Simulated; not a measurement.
Entries from a set of simulations; values are calculated unless marked as measured.

```cif
data_gef2
_symmetry_space_group_name_H-M 'P4_2/mnm'
_symmetry_Int_Tables_number 136
_cell_length_a 5.2390
_cell_length_b 5.2390
_cell_length_c 3.5488
_cell_angle_alpha 90.000
_cell_angle_beta 90.000
_cell_angle_gamma 90.000
_cell_volume 97.41
loop_
_atom_site_label
_atom_site_type_symbol
_atom_site_symmetry_multiplicity
_atom_site_Wyckoff_symbol
_atom_site_fract_x
_atom_site_fract_y
_atom_site_fract_z
_atom_site_occupancy
Ge1 Ge 2 a 0.00000 0.00000 0.00000 1
F1 F 4 f 0.30303 0.30303 0.00000 1
_calc_subject 'Lattice dynamics of GeF2 (model cell, started as rutile)'
_calc_method 'DFT PBE, scalar-relativistic, plane waves, PAW'
_calc_program 'unnamed code'
_calc_settings_of_one_run 'cutoff 420 eV, 4×4×8 k-mesh, 2×2×4 q-mesh, fixed occupations'
_calc_cost '2 runs, 5.5 min in all on 8 threads of Arm Neoverse V2, shared host (the runs of this entry)'
_calc_notes 'The structure was built from a prototype and need not be the compound’s stable phase. The program’s warnings: phonon interpolation lacks quadrupole term and vibrations at or below zero. The program warns that the interpolation holds no quadrupole term, so branches close to Γ can be off in this crystal. The starting cell was built on a prototype and not taken from a measurement, so the phase need not exist. With the macroscopic field of the longitudinal modes the top of the zone-centre spectrum lies at 377 cm⁻¹, against 372 cm⁻¹ without it. These are harmonic frequencies at zero temperature: anharmonic shifts, linewidths and thermal expansion are left out.'
_calc_space_group_within_0p01_a 'P4_2/mnm'
_calc_volume_per_atom '16.2 Å³'
_calc_gap_on_the_k_mesh '3.00 eV'
_calc_highest_optical_mode_at_the_zone_centre_no_lo_to_term '372 cm⁻¹'
_calc_top_of_the_zone_centre_spectrum_with_the_field '377 cm⁻¹'
_calc_lowest_optical_zone_centre_mode '-192 cm⁻¹'
_calc_mean_high_frequency_dielectric_constant '3.65'
_calc_largest_born_charge_third_of_the_trace '3.39 e'
_calc_lowest_mode_on_the_q_mesh_acoustic_modes_at_gamma_apart '-216 cm⁻¹'
_calc_highest_frequency_on_the_path_or_at_a_solved_wavevector '390 cm⁻¹'
_calc_imaginary_modes_on_the_2x2x4_q_mesh 'yes'
```

[Logs are printed without paths, hosts, clocks, repeated set-up lines and the standing remarks that a program may print on its own settings, such as how far it seeks lower states.]

[Hosts, paths, dates, database ids (printed as entryN), source tags and the programs' standing remarks are cut or masked in the printed files.]
